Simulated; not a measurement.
Rows from a G0W0 calculation on WS2 (layered bulk) (P6_3/mmc) (G0W0 on PBEsol, plane waves, PAW; PAW set soft_1; 9×9×2 mesh, 412 empty bands, screening to 150 eV, PAW set soft_1 files), in eV. Spin-orbit coupling is left out.

```csv
row,k,band,start,Σx,Σc at the solution,Vxc
A,Γ,c1,15.183,-13.920,-4.117,-18.248
B,"(0.111, 0.222, 0.000)",v1,11.239,-19.558,1.232,-18.134
C,"(0.111, 0.222, 0.000)",c2,14.812,-14.343,-4.375,-19.023
D,"(0.111, 0.222, 0.000)",c1,13.766,-13.360,-3.821,-17.422
E,Γ,v1,12.979,-19.502,0.282,-19.051
F,Γ,v2,11.714,-18.863,1.776,-16.599
```

Give the quasiparticle energies and the shift of each level.

The quasiparticle equation reads E = start + Σx + Σc(E) − Vxc.

```csv
row,E (eV),shift (eV)
A,15.394,+0.211
B,11.048,−0.191
C,15.116,+0.305
D,14.006,+0.241
E,12.809,−0.169
F,11.226,−0.488
```

The gap over the computed points goes from 0.79 eV to 1.20 eV.

Limits: not at the basis limit; no spin-orbit coupling; coarse k mesh.

Measured cost: 99 s on 1 × NVIDIA H100 80GB HBM3 (shared by up to 6 runs) with 3 threads of AMD EPYC 7R13 (Zen 3), shared host (G0W0, PBEsol, WS2, 6 atoms, k-mesh 9×9×2, cutoff 420 eV, 412 empty bands, screening cutoff 150 eV, contour deformation).

[Paths, hosts, dates, memory and timing lines, banners, echoed tables and standing remarks are left out of the program output.]

[Logs are printed without paths, hosts, clocks, repeated set-up lines and the standing remarks that a program may print on its own settings, such as how far it seeks lower states.]

[Runs of the session that timed out or met a known fault of the program may be left out.]

[Cells called generated may have been cut or substituted from an entry of the Crystallography Open Database or the Materials Project.]

[Hosts, paths, dates, database ids (printed as entryN), source tags and the programs' standing remarks are cut or masked in the printed files.]
